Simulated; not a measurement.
## 1T-VClI 3 layers, AA: dipole of the cell against applied field, fitted and tested on a withheld row

System: 1T-VClI 3 layers, AA, 3 I, 3 V and 3 Cl in the cell. Cell as run: a = 3.838, b = 3.838, c = 33.079 Å, angles 90.0, 90.0, 120.0°, 9 atoms. From the study “3-layer 1T-VClI (AA) in a perpendicular field”.

Method: plane-wave DFT, PBE-D3(BJ), built-in PAW; response to a field along the normal, atoms held. The program's warnings: stability check not made and xc potential rough in thin density. Semilocal functionals give gaps that are too small, and excitons are not included. Spin-orbit coupling is left out, which matters for the bands of elements this heavy.

Computed values, one withheld:

| applied field (V/Å) | dipole of the cell (e·Å) |
| --- | --- |
| -0.05 | ? |
| 0 | -0.0987 |
| 0.05 | -0.0416 |
| 0.1 | 0.0159 |
| 0.2 | 0.1318 |
| 0.3 | 0.2485 |

What dipole of the cell should the row at applied field = -0.05 V/Å hold? Fit a suitable law to the other rows.

**Law.** In a weak field the induced dipole is proportional to the field, so the points should lie on a straight line whose intercept is the permanent dipole. In symbols, p = c0 + c1 F, with dipole of the cell in e·Å.

**Fit.** Least squares on 5 rows: the means are 0.13 for F and 0.05118 for the value; the sums about the means are Sxx = 0.058 and Sxy = 0.067153. So c1 = Sxy/Sxx = 1.15781 and c0 = 0.05118 − c1 × 0.13 = -0.099335.

| applied field (V/Å) | computed | fit | computed − fit |
| --- | --- | --- | --- |
| 0 | -0.0987 | -0.09934 | 0.00064 |
| 0.05 | -0.0416 | -0.04144 | -0.00016 |
| 0.1 | 0.0159 | 0.01645 | -0.00055 |
| 0.2 | 0.1318 | 0.13223 | -0.00043 |
| 0.3 | 0.2485 | 0.24801 | 0.00049 |

The slope, 1.16 e Å²/V, is the response of the cell; times 14.40 eV Å it is a polarisability volume α of 16.7 Å³. Over the cell's area of 12.76 Å², 4πα/A = 16.4 Å, which in a slab model is d (1 − 1/ε).

**Prediction.** At applied field = -0.05 V/Å the law predicts -0.15723 e·Å. The computed value is -0.1551 e·Å, 0.00213 above the prediction (1.4 % of it). The row lies beyond the fitted rows, so this is an extrapolation. The miss is 4.4 times the rms residual of the fit, 0.00048.

Measured cost of this study's runs, whether or not they are used above (PBE-D3(BJ), spin-polarised, VICl, 9 atoms, k-mesh 12×12×1, cutoff 420 eV), all on 4 threads of Intel Xeon Platinum 8488C (Sapphire Rapids), shared host:

| run | runs | wall time |
| --- | --- | --- |
| SCF, bands and DOS | 2 | 82 to 84 s each |
| SCF and bands | 4 | 67 to 72 s each |

[Hosts, paths, dates, database ids (printed as entryN), source tags and the programs' standing remarks are cut or masked in the printed files.]

[Maps of the electrostatic potential energy from the program leave out the sawtooth potential of an applied field or a dipole correction, so their vacuum need not be flat; planar profiles and work functions include it.]
